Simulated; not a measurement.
# O on Pb(110): change of the work function, part 2 of 5

Wanted: Δφ(θ) for O/Pb(110), starting from the longbridge site.

Plane-wave DFT, PBE, built-in PAW (the session's first sound run).

So far, work function, upper face (eV): step 2 (the clean slab) 3.70.

**3. The covered slab, k-mesh 2×3×1, coverage 0.111 ML**

System of this step: Pb45O (O/Pb(110)). The cell holds 46 atoms: 45 Pb and 1 O. Its edges and angles: a = 14.850 Å, b = 10.501 Å, c = 25.438 Å, α = 90.0°, β = 90.0°, γ = 90.0°. Vacuum lies along c.

The clean slab as it ended is repeated in the plane and the adsorbate is set on one face; the cell's size fixes the coverage, and the k-mesh shrinks with it to keep the sampling density about even. Adsorbate and upper layers relax, since the dipole depends on the height.

input.yaml reads:

```yaml
crystal:
  lattice:
    - [14.85, 0.0, 0.0]
    - [0.0, 10.5005357007, 0.0]
    - [0.0, 0.0, 25.4378077473]
  atoms:
    - { symbol: Pb, position: [0.0, 0.0, 0.3538040734] }
    - { symbol: Pb, position: [0.1666666667, 0.1666666667, 0.4226028199] }
    - { symbol: Pb, position: [0.0, 0.0, 0.4915830427] }
    - { symbol: Pb, position: [0.1666666667, 0.1666666667, 0.5653156921] }
    - { symbol: Pb, position: [0.0, 0.0, 0.6265401447] }
    - { symbol: Pb, position: [0.0, 0.3333333333, 0.3538040734] }
    - { symbol: Pb, position: [0.1666666667, 0.5, 0.4226028199] }
    - { symbol: Pb, position: [0.0, 0.3333333333, 0.4915830427] }
    - { symbol: Pb, position: [0.1666666667, 0.5, 0.5653156921] }
    - { symbol: Pb, position: [0.0, 0.3333333333, 0.6265401447] }
    - { symbol: Pb, position: [0.0, 0.6666666667, 0.3538040734] }
    - { symbol: Pb, position: [0.1666666667, 0.8333333333, 0.4226028199] }
    - { symbol: Pb, position: [0.0, 0.6666666667, 0.4915830427] }
    - { symbol: Pb, position: [0.1666666667, 0.8333333333, 0.5653156921] }
    - { symbol: Pb, position: [0.0, 0.6666666667, 0.6265401447] }
    - { symbol: Pb, position: [0.3333333333, 0.0, 0.3538040734] }
    - { symbol: Pb, position: [0.5, 0.1666666667, 0.4226028199] }
    - { symbol: Pb, position: [0.3333333333, 0.0, 0.4915830427] }
    - { symbol: Pb, position: [0.5, 0.1666666667, 0.5653156921] }
    - { symbol: Pb, position: [0.3333333333, 0.0, 0.6265401447] }
    - { symbol: Pb, position: [0.3333333333, 0.3333333333, 0.3538040734] }
    - { symbol: Pb, position: [0.5, 0.5, 0.4226028199] }
    - { symbol: Pb, position: [0.3333333333, 0.3333333333, 0.4915830427] }
    - { symbol: Pb, position: [0.5, 0.5, 0.5653156921] }
    - { symbol: Pb, position: [0.3333333333, 0.3333333333, 0.6265401447] }
    - { symbol: Pb, position: [0.3333333333, 0.6666666667, 0.3538040734] }
    - { symbol: Pb, position: [0.5, 0.8333333333, 0.4226028199] }
    - { symbol: Pb, position: [0.3333333333, 0.6666666667, 0.4915830427] }
    - { symbol: Pb, position: [0.5, 0.8333333333, 0.5653156921] }
    - { symbol: Pb, position: [0.3333333333, 0.6666666667, 0.6265401447] }
    - { symbol: Pb, position: [0.6666666667, 0.0, 0.3538040734] }
    - { symbol: Pb, position: [0.8333333333, 0.1666666667, 0.4226028199] }
    - { symbol: Pb, position: [0.6666666667, 0.0, 0.4915830427] }
    - { symbol: Pb, position: [0.8333333333, 0.1666666667, 0.5653156921] }
    - { symbol: Pb, position: [0.6666666667, 0.0, 0.6265401447] }
    - { symbol: Pb, position: [0.6666666667, 0.3333333333, 0.3538040734] }
    - { symbol: Pb, position: [0.8333333333, 0.5, 0.4226028199] }
    - { symbol: Pb, position: [0.6666666667, 0.3333333333, 0.4915830427] }
    - { symbol: Pb, position: [0.8333333333, 0.5, 0.5653156921] }
    - { symbol: Pb, position: [0.6666666667, 0.3333333333, 0.6265401447] }
    - { symbol: Pb, position: [0.6666666667, 0.6666666667, 0.3538040734] }
    - { symbol: Pb, position: [0.8333333333, 0.8333333333, 0.4226028199] }
    - { symbol: Pb, position: [0.6666666667, 0.6666666667, 0.4915830427] }
    - { symbol: Pb, position: [0.8333333333, 0.8333333333, 0.5653156921] }
    - { symbol: Pb, position: [0.6666666667, 0.6666666667, 0.6265401447] }
    - { symbol: O, position: [0.1666666667, 0.0, 0.6461959266] }
kpoints:
  mp_grid: { grid: [2, 3, 1] }
hamiltonian:
  xc: pbe
scf:
  occupations: { method: fermi_dirac, width: 0.1 }
  convergence: { dr2_threshold: 1.0e-08 }
efield:
  axis: 3
  dipole_correction: true
  ramp_position: 0.97
  ramp_width: 0.06
relax:
  f_tol: 0.02
  max_steps: 60
  constraints:
    - { sites: [0, 1, 5, 6, 10, 11, 15, 16, 20, 21, 25, 26, 30, 31, 35, 36, 40, 41] }
output:
  bader: true
  write_potential: true
  write_density: true
  volumetric_format: npy
```

On the command line:

```sh
$ dft run input.yaml --threads 4 --pin off --max-ram 12288MiB --backend cpu --events-out ev --progress --plain --runs-dir out
```

Numbers of over 12 decimals in the logs are rounded to 6 here.

The log of the run:

```text
[...]
Crystal: 46 atoms, lattice volume = 3966.593 Å³
Basis set: ecut = 420 eV, 77583 PW (Γ), exchange–correlation on 200×144×360 points (8 copies of the dense FFT grid, shifted against one another)
Bands: 382, of which v1, the nominal top of the filled ones, is band 318 counted from 1 (317 counted from 0)
Symmetry: 4 space group operations
[...]
k-points: 4 of 6
[...]
SCF iter   1: F=—  HF=-536347.858743 eV  |F-HF|=—  |Δ(HF+E_count)|=         —  Δρ=1.50e-3  dr2=4.10e-1  ethr=1.77e-3  p=-0.118 e·Å  D=-5.37e-3 V/Å  ΔV_dip=0.14 eV  dr2_dipole=3.32e-2  V_vac-E_F(+/−)=3.73/3.59 eV  ⟨swp⟩=7.2  Hψ=6121  notcnv=0  defer=7
[...]
SCF iter   9: F=-536347.852780 eV  HF=-536347.852780 eV  |F-HF|=2.65e-8  |Δ(HF+E_count)|=   6.15e-8  Δρ=1.83e-7  dr2=2.27e-9  ethr=1.57e-12  p=-0.127 e·Å  D=-5.79e-3 V/Å  ΔV_dip=0.15 eV  dr2_dipole=6.05e-12  V_vac-E_F(+/−)=3.81/3.66 eV  ⟨swp⟩=10.0  Hψ=10186  notcnv=0
SCF 1 converged in 9 iterations: F = -536347.852780 eV  dr2 = 2.27e-9
[...]
relax step   1: F+E_penalty+E_count = -536347.85278042 eV  Δ(F+E_penalty+E_count) = +0.000e0 eV  max|allowed force component| = 1.227e0 eV/Å  Δτ_max = 0.0000 Å  (9 SCF iters, accepted)
[...]
SCF iter   9: F=-536348.250570 eV  HF=-536348.250570 eV  |F-HF|=5.47e-9  |Δ(HF+E_count)|=   1.59e-8  Δρ=1.57e-7  dr2=1.81e-9  ethr=1.57e-12  p=-0.045 e·Å  D=-2.05e-3 V/Å  ΔV_dip=0.05 eV  dr2_dipole=1.72e-10  V_vac-E_F(+/−)=3.72/3.66 eV  ⟨swp⟩=10.0  Hψ=10572  notcnv=0
SCF 2 converged in 9 iterations: F = -536348.250570 eV  dr2 = 1.81e-9
[...]
relax step   2: F+E_penalty+E_count = -536348.25057000 eV  Δ(F+E_penalty+E_count) = -3.978e-1 eV  max|allowed force component| = 3.728e-1 eV/Å  Δτ_max = 0.1949 Å  (9 SCF iters, accepted)
SCF iter   1: F=—  HF=-536348.363318 eV  |F-HF|=—  |Δ(HF+E_count)|=         —  Δρ=1.40e-3  dr2=1.48e-1  ethr=5.98e-4  p=-0.045 e·Å  D=-2.05e-3 V/Å  ΔV_dip=0.05 eV  dr2_dipole=1.00e-2  V_vac-E_F(+/−)=3.71/3.66 eV  ⟨swp⟩=6.0  Hψ=4701  notcnv=0  defer=32
[...]
SCF iter   9: F=-536348.328085 eV  HF=-536348.328085 eV  |F-HF|=2.10e-9  |Δ(HF+E_count)|=   1.43e-8  Δρ=1.51e-7  dr2=1.39e-9  ethr=1.57e-12  p=0.009 e·Å  D=4.22e-4 V/Å  ΔV_dip=-0.01 eV  dr2_dipole=1.13e-10  V_vac-E_F(+/−)=3.65/3.66 eV  ⟨swp⟩=9.0  Hψ=9825  notcnv=0
SCF 3 converged in 9 iterations: F = -536348.328085 eV  dr2 = 1.39e-9
[...]
relax step   3: F+E_penalty+E_count = -536348.32808539 eV  Δ(F+E_penalty+E_count) = -7.752e-2 eV  max|allowed force component| = 2.866e-1 eV/Å  Δτ_max = 0.1948 Å  (9 SCF iters, accepted)
[...]
relax step   4: F+E_penalty+E_count = -536348.34889602 eV  Δ(F+E_penalty+E_count) = -2.081e-2 eV  max|allowed force component| = 1.170e-1 eV/Å  Δτ_max = 0.0493 Å  (8 SCF iters, accepted)
[...]
relax step   5: F+E_penalty+E_count = -536348.35282216 eV  Δ(F+E_penalty+E_count) = -3.926e-3 eV  max|allowed force component| = 4.432e-2 eV/Å  Δτ_max = 0.0218 Å  (7 SCF iters, accepted)
[...]
relax step   6: F+E_penalty+E_count = -536348.35494965 eV  Δ(F+E_penalty+E_count) = -2.127e-3 eV  max|allowed force component| = 2.580e-2 eV/Å  Δτ_max = 0.0183 Å  (7 SCF iters, accepted)
[...]
relax step   7: F+E_penalty+E_count = -536348.35440907 eV  Δ(F+E_penalty+E_count) = +5.406e-4 eV  max|allowed force component| = 2.594e-2 eV/Å  Δτ_max = 0.0352 Å  (6 SCF iters, rejected (line search))
SCF iter   1: F=—  HF=-536348.356581 eV  |F-HF|=—  |Δ(HF+E_count)|=         —  Δρ=1.04e-4  dr2=8.03e-4  ethr=7.39e-7  p=0.015 e·Å  D=7.03e-4 V/Å  ΔV_dip=-0.02 eV  dr2_dipole=1.92e-5  V_vac-E_F(+/−)=3.64/3.66 eV  ⟨swp⟩=5.0  Hψ=3776  notcnv=0  defer=43
[...]
SCF iter   7: F=-536348.355662 eV  HF=-536348.355662 eV  |F-HF|=8.15e-10  |Δ(HF+E_count)|=   1.91e-8  Δρ=1.32e-7  dr2=1.15e-9  ethr=1.57e-12  p=0.017 e·Å  D=7.54e-4 V/Å  ΔV_dip=-0.02 eV  dr2_dipole=1.11e-11  V_vac-E_F(+/−)=3.64/3.66 eV  ⟨swp⟩=9.0  Hψ=9864  notcnv=0
SCF 8 converged in 7 iterations: F = -536348.355662 eV  dr2 = 1.15e-9
relax step   8: F+E_penalty+E_count = -536348.35566164 eV  Δ(F+E_penalty+E_count) = -7.120e-4 eV  max|allowed force component| = 1.133e-2 eV/Å  Δτ_max = 0.0156 Å  (7 SCF iters, accepted)
NSCF: frozen V_eff on 4 k-points
[...]
SCF converged after 7 iterations
Free energy (F): -536348.355662 eV
[...]
Internal energy: -536347.366234 eV  (E = F + TS)
E sigma→0 (E₀):  -536347.860948 eV
Entropy (-TS):   -0.989427 eV (-21.509 meV/atom)
Fermi energy:    1.401535 eV
Dipole field:    D = 0.000755 V/Å  (p = 0.016549 e·Å, saw-weighted, corrected)
Work function:   Φ+ = 3.6416 eV   Φ− = 3.6608 eV
[...]
--- Forces (eV/Å), atoms counted from 1 ---
  atom   1  Pb     0.03312087     0.00000000     0.27515973
  atom   2  Pb    -0.00000000     0.02302151    -0.25155447
  atom   3  Pb    -0.00102909     0.00000000    -0.00545435
  atom   4  Pb     0.00000000     0.00033553     0.00084671
  atom   5  Pb     0.01132912     0.00000000     0.00276691
  atom   6  Pb     0.02206288    -0.00523217     0.20073432
  atom   7  Pb    -0.00000000     0.00000000    -0.25417884
  atom   8  Pb    -0.00027026    -0.00037708     0.00046020
  atom   9  Pb    -0.00000000     0.00000000    -0.00211636
  atom  10  Pb    -0.00003893     0.00063813    -0.00030391
  atom  11  Pb     0.02206288     0.00523217     0.20073432
  atom  12  Pb    -0.00000000    -0.02302151    -0.25155447
  atom  13  Pb    -0.00027026     0.00037708     0.00046020
  atom  14  Pb     0.00000000    -0.00033553     0.00084671
  atom  15  Pb    -0.00003893    -0.00063813    -0.00030391
  atom  16  Pb    -0.03312087     0.00000000     0.27515973
  atom  17  Pb    -0.01038526    -0.00756533    -0.20568607
  atom  18  Pb     0.00102909     0.00000000    -0.00545435
  atom  19  Pb     0.00112003     0.00031249    -0.00012199
  atom  20  Pb    -0.01132912     0.00000000     0.00276691
  atom  21  Pb    -0.02206288    -0.00523217     0.20073432
  atom  22  Pb    -0.01378999     0.00000000    -0.22463996
  atom  23  Pb     0.00027026    -0.00037708     0.00046020
  atom  24  Pb    -0.00130720     0.00000000     0.00126840
  atom  25  Pb     0.00003893     0.00063813    -0.00030391
  atom  26  Pb    -0.02206288     0.00523217     0.20073432
  atom  27  Pb    -0.01038526     0.00756533    -0.20568607
  atom  28  Pb     0.00027026     0.00037708     0.00046020
  atom  29  Pb     0.00112003    -0.00031249    -0.00012199
  atom  30  Pb     0.00003893    -0.00063813    -0.00030391
  atom  31  Pb     0.00000000     0.00000000     0.20804840
  atom  32  Pb     0.01038526    -0.00756533    -0.20568607
  atom  33  Pb    -0.00000000     0.00000000    -0.00039181
  atom  34  Pb    -0.00112003     0.00031249    -0.00012199
  atom  35  Pb     0.00000000     0.00000000     0.00009872
  atom  36  Pb     0.00000000    -0.02184566     0.23631736
  atom  37  Pb     0.01378999     0.00000000    -0.22463996
  atom  38  Pb     0.00000000    -0.00158546     0.00042411
  atom  39  Pb     0.00130720     0.00000000     0.00126840
  atom  40  Pb     0.00000000    -0.00163193     0.00068532
  atom  41  Pb     0.00000000     0.02184566     0.23631736
  atom  42  Pb     0.01038526     0.00756533    -0.20568607
  atom  43  Pb     0.00000000     0.00158546     0.00042411
  atom  44  Pb    -0.00112003    -0.00031249    -0.00012199
  atom  45  Pb     0.00000000     0.00163193     0.00068532
  atom  46  O     -0.00000000     0.00000000    -0.00342469
  max |Σ_I F_I| component: 5.11e-6 eV/Å
--- Band table (eV) ---
  k-point 0: bands = [... 314 lower, 0.8392, 0.8736, 0.9837, 1.2720, 1.2762, 1.3827, 1.3845, 1.3859, ... 60 higher]
  k-point 1: bands = [... 314 lower, 1.1557, 1.2770, 1.3636, 1.4288, 1.5133, 1.6332, 1.7472, 1.8087, ... 60 higher]
  k-point 2: bands = [... 314 lower, 1.2783, 1.3332, 1.3624, 1.3842, 1.4184, 1.4383, 1.4663, 1.5048, ... 60 higher]
  k-point 3: bands = [... 314 lower, 1.1678, 1.3214, 1.3974, 1.4155, 1.4773, 1.5286, 1.6900, 1.7638, ... 60 higher]
--- Relaxed structure (8 steps of the walk, 7 accepted, 0 SCFs on fresh bases) ---
  F+E_penalty+E_count = -536348.35566164 eV   max|allowed force component| = 1.133e-2 eV/Å
  atoms:
    - { symbol: Pb, position: [1.666665959832375e-11, 0.0, 0.353804] }
    - { symbol: Pb, position: [0.166667, 0.1666666667, 0.422603] }
    - { symbol: Pb, position: [0.00213041, 0.0, 0.494302] }
    - { symbol: Pb, position: [0.166667, 0.173039, 0.565616] }
    - { symbol: Pb, position: [0.011433, 0.0, 0.638879] }
    - { symbol: Pb, position: [1.666665959832375e-11, 0.3333333333, 0.353804] }
    - { symbol: Pb, position: [0.166667, 0.5, 0.422603] }
    - { symbol: Pb, position: [-0.000485412, 0.334395, 0.490279] }
    - { symbol: Pb, position: [0.166667, 0.5, 0.566388] }
    - { symbol: Pb, position: [-0.00235547, 0.329226, 0.626278] }
    - { symbol: Pb, position: [1.666665959832375e-11, 0.6666666667, 0.353804] }
    - { symbol: Pb, position: [0.166667, 0.8333333333, 0.422603] }
    - { symbol: Pb, position: [-0.000485412, 0.665605, 0.490279] }
    - { symbol: Pb, position: [0.166667, 0.826961, 0.565616] }
    - { symbol: Pb, position: [-0.00235547, 0.670774, 0.626278] }
    - { symbol: Pb, position: [0.333333, 0.0, 0.353804] }
    - { symbol: Pb, position: [0.500000, 0.1666666667, 0.422603] }
    - { symbol: Pb, position: [0.331203, 0.0, 0.494302] }
    - { symbol: Pb, position: [0.502118, 0.168179, 0.564542] }
    - { symbol: Pb, position: [0.321900, 0.0, 0.638879] }
    - { symbol: Pb, position: [0.333333, 0.3333333333, 0.353804] }
    - { symbol: Pb, position: [0.500000, 0.5, 0.422603] }
    - { symbol: Pb, position: [0.333819, 0.334395, 0.490279] }
    - { symbol: Pb, position: [0.499264, 0.5, 0.565792] }
    - { symbol: Pb, position: [0.335689, 0.329226, 0.626278] }
    - { symbol: Pb, position: [0.333333, 0.6666666667, 0.353804] }
    - { symbol: Pb, position: [0.500000, 0.8333333333, 0.422603] }
    - { symbol: Pb, position: [0.333819, 0.665605, 0.490279] }
    - { symbol: Pb, position: [0.502118, 0.831821, 0.564542] }
    - { symbol: Pb, position: [0.335689, 0.670774, 0.626278] }
    - { symbol: Pb, position: [0.666667, 0.0, 0.353804] }
    - { symbol: Pb, position: [0.833333, 0.1666666667, 0.422603] }
    - { symbol: Pb, position: [0.666667, 0.0, 0.490999] }
    - { symbol: Pb, position: [0.831216, 0.168179, 0.564542] }
    - { symbol: Pb, position: [0.666667, 0.0, 0.627245] }
    - { symbol: Pb, position: [0.666667, 0.3333333333, 0.353804] }
    - { symbol: Pb, position: [0.833333, 0.5, 0.422603] }
    - { symbol: Pb, position: [0.666667, 0.332966, 0.492497] }
    - { symbol: Pb, position: [0.834069, 0.5, 0.565792] }
    - { symbol: Pb, position: [0.666667, 0.330873, 0.626656] }
    - { symbol: Pb, position: [0.666667, 0.6666666667, 0.353804] }
    - { symbol: Pb, position: [0.833333, 0.8333333333, 0.422603] }
    - { symbol: Pb, position: [0.666667, 0.667034, 0.492497] }
    - { symbol: Pb, position: [0.831216, 0.831821, 0.564542] }
    - { symbol: Pb, position: [0.666667, 0.669127, 0.626656] }
    - { symbol: O, position: [0.166667, 0.0, 0.633502] }
--- Bader charges: 46 sites ---
  site symbol  charge [e]  shift [e]
     0     Pb      0.0341     0.0000
     1     Pb     -0.0573     0.0000
     2     Pb      0.0074     0.0000
     3     Pb      0.2316     0.0000
     4     Pb      0.4488     0.0001
     5     Pb      0.0346     0.0000
     6     Pb     -0.0437     0.0000
     7     Pb     -0.0016     0.0000
     8     Pb     -0.0277     0.0000
     9     Pb     -0.0065     0.0000
    10     Pb      0.0346     0.0000
    11     Pb     -0.0573     0.0000
    12     Pb     -0.0015     0.0000
    13     Pb      0.2315     0.0000
    14     Pb     -0.0065     0.0000
    15     Pb      0.0341     0.0000
    16     Pb     -0.0350     0.0000
    17     Pb      0.0074     0.0000
    18     Pb     -0.0408     0.0000
    19     Pb      0.4488     0.0001
    20     Pb      0.0346     0.0000
    21     Pb     -0.0386     0.0000
    22     Pb     -0.0015     0.0000
    23     Pb     -0.0021     0.0000
    24     Pb     -0.0065     0.0000
    25     Pb      0.0346     0.0000
    26     Pb     -0.0350     0.0000
    27     Pb     -0.0016     0.0000
    28     Pb     -0.0408     0.0000
    29     Pb     -0.0065     0.0000
    30     Pb      0.0299     0.0000
    31     Pb     -0.0350     0.0000
    32     Pb      0.0140     0.0000
    33     Pb     -0.0408     0.0000
    34     Pb     -0.0026     0.0000
    35     Pb      0.0324     0.0000
    36     Pb     -0.0386     0.0000
    37     Pb      0.0109     0.0000
    38     Pb     -0.0021     0.0000
    39     Pb      0.0184     0.0000
    40     Pb      0.0324     0.0000
    41     Pb     -0.0350     0.0000
    42     Pb      0.0109     0.0000
    43     Pb     -0.0408     0.0000
    44     Pb      0.0184     0.0000
    45      O     -1.1441     0.0003
  estimated error of the sums over rays = 3.9e-4 e
```

Elapsed: 41 min, on 4 threads of Arm Neoverse V1, shared host; peak memory 8.6 GiB; 2.7 h of CPU time.

The steps of the relaxation:

```csv
step,energy less that of the first step (eV),largest force component (eV/Å)
1,0.0000,1.2275
2,-0.3978,0.3728
3,-0.4753,0.2866
4,-0.4961,0.1170
5,-0.5000,0.0443
6,-0.5022,0.0258
7,-0.5016,0.0259
8,-0.5029,0.0113
```

Relaxation step 7 was tried and not accepted.

Forces are held to the 4 operations that the run works with; a distortion that breaks them can't arise in this run.

The atoms that moved most (Å):

```csv
atom,dx,dy,dz,length
Pb20,-0.170,0.000,0.314,0.357
Pb5,0.170,0.000,0.314,0.357
O46,0.000,0.000,-0.323,0.323
Pb18,-0.032,0.000,0.069,0.076
Pb3,0.032,0.000,0.069,0.076
Pb4,0.000,0.067,0.008,0.067
Pb14,0.000,-0.067,0.008,0.067
Pb25,0.035,-0.043,-0.007,0.056
```

This step gave:

```yaml
energy_at_zero_smearing: -536347.8609 eV
work_function_upper_face: 3.642 eV
dipole_along_the_normal: 0.01655 e·Å
```

Running mean over 1.75 Å of the planar mean; the ramp of the sawtooth is left out. The electron's electrostatic potential energy less the Fermi level by z:

```csv
z (Å),electron's electrostatic potential energy less the Fermi level (eV)
3,3.66
4,3.66
5,3.66
6,3.62
7,3.21
8,-0.318
9,-4.77
10,-5.44
11,-5.44
12,-5.43
13,-4.97
14,-5.12
15,-6.14
16,-5.21
17,-0.454
18,3.17
19,3.60
20,3.64
21,3.64
22,3.64
```

The relaxation took 8 steps and lowered the energy by 0.50 eV; the largest force on the free atoms ends at 0.011 eV/Å.

The covered face has 3.64 eV, -0.06 eV against the clean one; the bare back face has moved by -0.01 eV, a measure of how thin the slab is. The added atoms end 0.1 Å under the highest substrate atom on average, so this is no overlayer any more.

(Continued in part 3 of 5.)

[Logs are printed without paths, hosts, clocks, repeated set-up lines and the standing remarks that a program may print on its own settings, such as how far it seeks lower states.]

[Hosts, paths, dates, database ids (printed as entryN), source tags and the programs' standing remarks are cut or masked in the printed files.]

[Maps of the electrostatic potential energy from the program leave out the sawtooth potential of an applied field or a dipole correction, so their vacuum need not be flat; planar profiles and work functions include it.]
